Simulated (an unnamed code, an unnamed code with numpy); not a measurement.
# Band extrema and thermoelectric coefficients of Si (4H polytype, cell built by hand), part 2 of 2

Aim: where do the bands of Si (4H polytype, cell built by hand) have their extrema, how heavy are electrons and holes, and what Seebeck coefficient follows?

unnamed code; DFT r2SCAN, scalar-relativistic, plane waves, PAW; PAW set soft_1.

So far, gap on the ground-state mesh (eV): step 2 (a first look on a coarse mesh) 0.726; step 3 (relaxing the structure) 0.760; step 5 (band mesh and path) 0.760; step 8 (effective masses) 0.760.

This is not the structure that Si takes at ambient pressure and room temperature (diamond type); it is a model or a phase of other conditions.

### 9. Boltzmann transport at constant relaxation time

The bands are interpolated by star functions and summed on a fine mesh. With rigid bands and one relaxation time τ, the Seebeck coefficient is free of τ and the conductivities scale with it.

This step: DFT r2SCAN, scalar-relativistic, plane waves, PAW; PAW set soft_1 (unnamed code with numpy post-processing).

This step gave:

* hole density-of-states mass at 300 K: 0.88 m_e, all valleys
* electron density-of-states mass at 300 K: 1.85 m_e, all valleys; rough where light
* gap used: 0.7585 eV

Rigid bands, constant relaxation time; rows that the mesh does not resolve are left out; y agrees with x. Transport, by row, the first 40 of 48 rows:

```
T (K)  doping (cm^-3, + holes)  mu - E_VBM (eV)  S x (uV/K)  S z (uV/K)  sigma/tau x (1/(Ω m s))  sigma/tau z (1/(Ω m s))  kappa_e/tau x (W/(m K s))  kappa_e/tau z (W/(m K s))  S² sigma/tau x (W/(m K² s))  S² sigma/tau z (W/(m K² s))  R_H, B along z (cm³/C)  Lorenz number (1e-8 V²/K²)  conductivity mass (m_e)  minority/majority carriers  mean S with tau ~ 1/DOS (uV/K)
  300                 -1.00e21            1.002       -43.6       -38.3                  1.10e20                  3.10e19                    7.93e14                    2.30e14                      2.08e11                      4.54e10                -0.00181                        2.42                    0.338                    3.00e-19                           -16.2
  300                 -3.00e20           0.8549       -80.5       -86.4                  3.59e19                  1.13e19                    2.30e14                    6.55e13                      2.33e11                      8.44e10                -0.00493                        2.11                    0.305                    3.00e-16                           -63.7
  300                 -1.00e20           0.7878        -156      -178.6                  1.25e19                  3.39e18                    6.72e13                    1.76e13                      3.05e11                      1.08e11                  -0.013                        1.78                    0.297                    1.20e-14                          -145.1
  300                 -3.00e19           0.7443      -255.2      -284.6                  3.83e18                  9.39e17                    1.86e13                    4.68e12                      2.49e11                      7.60e10                 -0.0418                        1.63                    0.295                    2.20e-13                          -245.1
  300                 -1.00e19           0.7125      -348.9      -380.2                  1.28e18                  3.05e17                    6.05e12                    1.50e12                      1.56e11                      4.40e10                  -0.125                        1.58                    0.294                    2.20e-12                          -338.9
  300                 -3.00e18           0.6802      -452.4      -484.3                  3.86e17                  9.05e16                    1.80e12                    4.45e11                      7.90e10                      2.12e10                  -0.415                        1.56                    0.294                    2.60e-11                          -442.3
  300                 -1.00e18           0.6515      -546.9      -579.1                  1.29e17                  3.01e16                    5.98e11                    1.48e11                      3.85e10                      1.01e10                   -1.24                        1.56                    0.294                    2.40e-10                          -536.9
  300                 -1.00e17           0.5918      -745.3      -777.6                  1.29e16                  3.00e15                    5.97e10                    1.47e10                       7.15e9                       1.82e9                   -12.4                        1.56                    0.294                     2.40e-8                          -735.3
  300                  1.00e17           0.1378       666.8       680.3                  5.97e15                  4.35e15                    3.13e10                    2.50e10                       2.65e9                       2.01e9                     114                        1.79                    0.519                     2.40e-8                           640.8
  300                  1.00e18           0.0779       468.5         482                  5.98e16                  4.36e16                    3.14e11                    2.51e11                      1.31e10                      1.01e10                    11.4                         1.8                    0.518                    2.30e-10                           442.6
  300                  3.00e18           0.0484       374.2       387.5                  1.80e17                  1.32e17                    9.49e11                    7.60e11                      2.52e10                      1.98e10                    3.78                         1.8                    0.516                    2.50e-11                           348.5
  300                  1.00e19           0.0138       271.7       284.8                  6.05e17                  4.48e17                    3.25e12                    2.62e12                      4.47e10                      3.63e10                    1.12                        1.83                     0.51                    1.90e-12                           246.7
  300                  3.00e19           -0.025         181       193.6                  1.85e18                  1.41e18                    1.04e13                    8.58e12                      6.08e10                      5.30e10                   0.356                        1.92                    0.495                    1.40e-13                           157.7
  300                  1.00e20          -0.0921        94.8       106.9                  6.34e18                  5.26e18                    4.01e13                    3.52e13                      5.70e10                      6.01e10                  0.0928                        2.14                    0.471                    3.20e-15                            72.6
  300                  3.00e20          -0.2068        49.1        57.2                  1.80e19                  1.80e19                    1.28e14                    1.21e14                      4.34e10                      5.89e10                  0.0227                        2.33                     0.47                    1.30e-17                            21.2
  300                  1.00e21          -0.4056        30.2        23.2                  5.11e19                  4.59e19                    3.67e14                    3.20e14                      4.65e10                      2.46e10                 0.00652                        2.37                    0.571                    1.80e-21                            13.8
  600                 -1.00e21           0.9908       -82.4       -71.2                  1.09e20                  3.06e19                    1.47e15                    4.02e14                      7.37e11                      1.55e11                -0.00188                        2.25                    0.341                    2.50e-10                           -42.7
  600                 -3.00e20           0.8374      -145.8      -143.2                  3.49e19                  1.06e19                    4.26e14                    1.13e14                      7.42e11                      2.16e11                -0.00529                           2                    0.316                     1.60e-8                          -110.3
  600                 -1.00e20           0.7512      -229.6      -236.1                  1.20e19                  3.49e18                    1.32e14                    3.36e13                      6.31e11                      1.94e11                 -0.0147                        1.81                    0.308                     2.60e-7                          -200.8
  600                 -3.00e19           0.6788      -330.2      -340.5                  3.63e18                  1.03e18                    3.81e13                    9.60e12                      3.96e11                      1.19e11                 -0.0478                        1.73                    0.306                     3.50e-6                          -303.7
  600                 -1.00e19           0.6192      -424.1      -435.4                  1.21e18                  3.42e17                    1.26e13                    3.18e12                      2.18e11                      6.47e10                  -0.142                        1.71                    0.305                     3.30e-5                          -398.1
  600                 -3.00e18            0.556      -527.2      -538.3                  3.65e17                  1.02e17                    3.87e12                    1.04e12                      1.01e11                      2.97e10                  -0.473                        1.76                    0.305                     3.80e-4                          -500.8
  600                 -1.00e18            0.499      -619.1      -625.3                  1.22e17                  3.44e16                    1.60e12                    6.08e11                      4.68e10                      1.34e10                    -1.4                        2.28                    0.304                      0.0034                          -587.2
  600                 -1.00e17            0.392      -639.4      -407.1                  1.71e16                  5.69e15                    2.64e12                    1.83e12                       6.98e9                       9.42e8                    -5.8                        29.8                        -                        0.21                          -356.9
  600                  1.00e17           0.3119       234.6       531.3                  1.11e16                  7.34e15                    3.93e12                    1.45e12                       6.09e8                       2.07e9                    32.7                        52.6                        -                        0.21                           508.4
  600                  1.00e18           0.2046       536.8       560.2                  6.20e16                  5.10e16                    1.35e12                    7.76e11                      1.79e10                      1.60e10                    9.36                        3.31                    0.485                      0.0034                           507.4
  600                  3.00e18           0.1472       452.4       469.3                  1.84e17                  1.52e17                    2.23e12                    1.80e12                      3.77e10                      3.36e10                    3.16                           2                    0.487                     3.70e-4                             416
  600                  1.00e19           0.0823       350.5       366.5                  6.14e17                  5.11e17                    6.82e12                    5.86e12                      7.55e10                      6.87e10                   0.942                        1.87                    0.486                     3.20e-5                           313.2
  600                  3.00e19           0.0179       258.2       273.6                  1.85e18                  1.56e18                    2.08e13                    1.80e13                      1.23e11                      1.17e11                   0.306                        1.89                    0.483                     3.00e-6                           220.2
  600                  1.00e20          -0.0704       163.7       176.7                  6.13e18                  5.46e18                    7.43e13                    6.43e13                      1.64e11                      1.70e11                  0.0838                           2                    0.477                     1.70e-7                           122.8
  600                  3.00e20          -0.1917        98.2       100.3                  1.74e19                  1.70e19                    2.36e14                    2.02e14                      1.68e11                      1.71e11                  0.0231                        2.17                    0.489                     5.30e-9                            49.3
  600                  1.00e21          -0.3983        57.6        40.2                  5.05e19                  4.40e19                    7.01e14                    5.54e14                      1.68e11                      7.13e10                 0.00662                        2.25                    0.583                    2.90e-11                              20
  900                 -1.00e21           0.9735      -114.8      -105.5                  1.07e20                  2.94e19                    1.98e15                    5.82e14                      1.41e12                      3.28e11                -0.00195                        2.07                    0.348                     3.40e-7                           -71.4
  900                 -3.00e20           0.8049      -193.7      -186.9                  3.38e19                  9.85e18                    5.92e14                    1.62e14                      1.27e12                      3.44e11                -0.00571                        1.93                    0.327                     1.00e-5                          -148.8
  900                 -1.00e20            0.696      -280.7      -277.8                  1.15e19                  3.34e18                    1.93e14                    5.17e13                      9.06e11                      2.58e11                 -0.0163                        1.85                    0.321                     1.20e-4                            -239
  900                 -3.00e19           0.5944      -380.9      -378.1                  3.48e18                  1.01e18                    6.07e13                    1.82e13                      5.06e11                      1.44e11                  -0.053                        1.95                    0.319                      0.0015                            -339
  900                 -1.00e19           0.5077      -466.1      -448.3                  1.19e18                  3.46e17                    3.07e13                    1.51e13                      2.58e11                      6.96e10                  -0.152                        3.13                    0.315                       0.014                          -410.3
  900                 -3.00e18           0.4225      -495.3        -368                  4.21e17                  1.36e17                    3.94e13                    2.78e13                      1.03e11                      1.84e10                  -0.341                        12.1                        -                        0.12                          -340.1
  900                 -1.00e18           0.3723      -393.7      -110.8                  2.55e17                  1.01e17                    5.80e13                    3.62e13                      3.96e10                       1.24e9                  -0.222                        27.6                        -                        0.44                          -104.8
  900                 -1.00e17           0.3437      -255.9        85.4                  2.12e17                  1.01e17                    6.82e13                    3.62e13                      1.39e10                       7.37e8                   0.175                        36.5                        -                        0.92                            73.1
```

Mean of the diagonal. The Seebeck coefficient by p-type doping:

```
p-type doping (cm^-3)  300 K (μV/K)  600 K (μV/K)  900 K (μV/K)
               1.0e17           671           334          -101
               1.0e18           473           545          79.2
               3.0e18           379           458           312
               1.0e19           276           356           382
               3.0e19           185           263           312
               1.0e20          98.8           168           217
               3.0e20          51.8          98.9           139
               1.0e21          27.8          51.8          74.9
```

Density of states against energy, zero at the valence-band maximum; read off at these points:

```
energy (eV)  density of states (states/eV/cell)
      -1.40                                3.63
      -1.20                                2.40
      -1.00                                1.81
      -0.80                                1.50
      -0.60                                1.21
      -0.40                               0.751
      -0.20                               0.361
       0.00                               0.046
       0.20                                   0
       0.40                                   0
       0.60                                   0
       0.80                               0.599
       1.00                                1.09
       1.20                                1.47
       1.40                                1.81
       1.60                                3.18
       1.74                                4.83
       1.80                                4.27
       2.00                                5.08
       2.20                                5.73
```

The hot, lightly doped rows show conduction by both carriers. Its onset is set by the gap, which a semilocal level does not get right.

Settings: bands on 18×18×4 points, 758 star functions (5 a point), sums on 108×108×28; no shift of the gap.

The thermal density-of-states mass of electrons, 1.9 mₑ, agrees with 1.9 mₑ from the curvature and the valley count.

### 10. Results

| Property | Result |
| --- | --- |
| gap | 0.758 eV, indirect |
| valence-band maximum | Γ |
| conduction-band minimum | Γ–M at 0.91 |
| electron masses (mₑ) | 0.118, 1.16, 1.49 |
| electron valleys | 6 |
| hole masses along [100], from the top branch down (mₑ) | 0.743, 0.132 |
| hole masses along [001], from the top branch down (mₑ) | 0.59, 0.59 |
| Seebeck coefficient at 300 K, n-type 1e19 cm⁻³ (x, y, z) | -349, -349, -380 µV/K |
| Seebeck coefficient at 300 K, p-type 1e19 cm⁻³ (x, y, z) | 272, 272, 285 µV/K |

What this shows: Si (4H polytype, cell built by hand) has an indirect gap of 0.76 eV at this level, from Γ to Γ–M at 0.91, with conductivity masses of 0.30 mₑ (from the curvature) for electrons and 0.52 mₑ (thermal average) for holes. The conduction valley is strongly anisotropic: its heaviest mass is 13 times its lightest. The valence top is 2-fold degenerate, so holes have several branches whose masses depend on direction. At 1e20 cm⁻³ and 300 K the power factor over τ is larger for electrons, by a factor of 4.1; equal relaxation times are assumed, which favours heavy bands. At low doping and high temperature, carriers excited across this gap cut the Seebeck coefficient and raise the Lorenz number. Between 1e17 and 1e18 cm⁻³ the Seebeck coefficient of holes falls by 198 µV/K, the (k/e) ln 10 = 198 µV/K a decade of a non-degenerate gas. The Lorenz number goes from 1.79 there (1.86 for one parabolic band at constant τ) to 2.37 at 1e21 cm⁻³, near the degenerate limit of 2.44, in 1e-8 V²/K². At 300 K and 1e18 cm⁻³ the electrons give a Lorenz number of 1.56e-8 V²/K², against 1.86e-8 for one parabolic band: bands that are flat along one direction or narrow against kT pull it down (1.49e-8 in two dimensions). Semilocal functionals usually give gaps that are too small, and light masses that are too light along with them. The PAW files were made for PBE, whichever functional acts on the valence electrons. The cell was built by hand with ideal stacking and relaxed free-standing, without a substrate.

Measured cost of this study's runs, whether or not they are used above (unnamed code, r2SCAN, Si, 8 atoms, cutoff 500 eV), all on 4 threads of Intel Xeon at 2.50GHz (Skylake/Cascade Lake), shared host:

| run | k-mesh | dense mesh | runs | wall time |
| --- | --- | --- | --- | --- |
| SCF | 6×6×2 | – | 1 | 8.1 s |
| cell relaxation | 9×9×2 | – | 2 | 28 to 59 s each |
| SCF, dense-mesh levels and bands, from a saved state | 9×9×2 | 18×18×4 | 1 | 42 s |
| SCF and states at listed k-points, from a saved state | 9×9×2 | – | 3 | 13 to 49 s each |

Each time is that of one step. Some steps read the files of earlier runs, which need not all be listed here.

[Launcher and loader lines and one remark on files are left out of these logs.]

[Logs are printed without paths, hosts, clocks, repeated set-up lines and the standing remarks that a program may print on its own settings, such as how far it seeks lower states.]

[Hosts, paths, dates, database ids (printed as entryN), source tags and the programs' standing remarks are cut or masked in the printed files.]
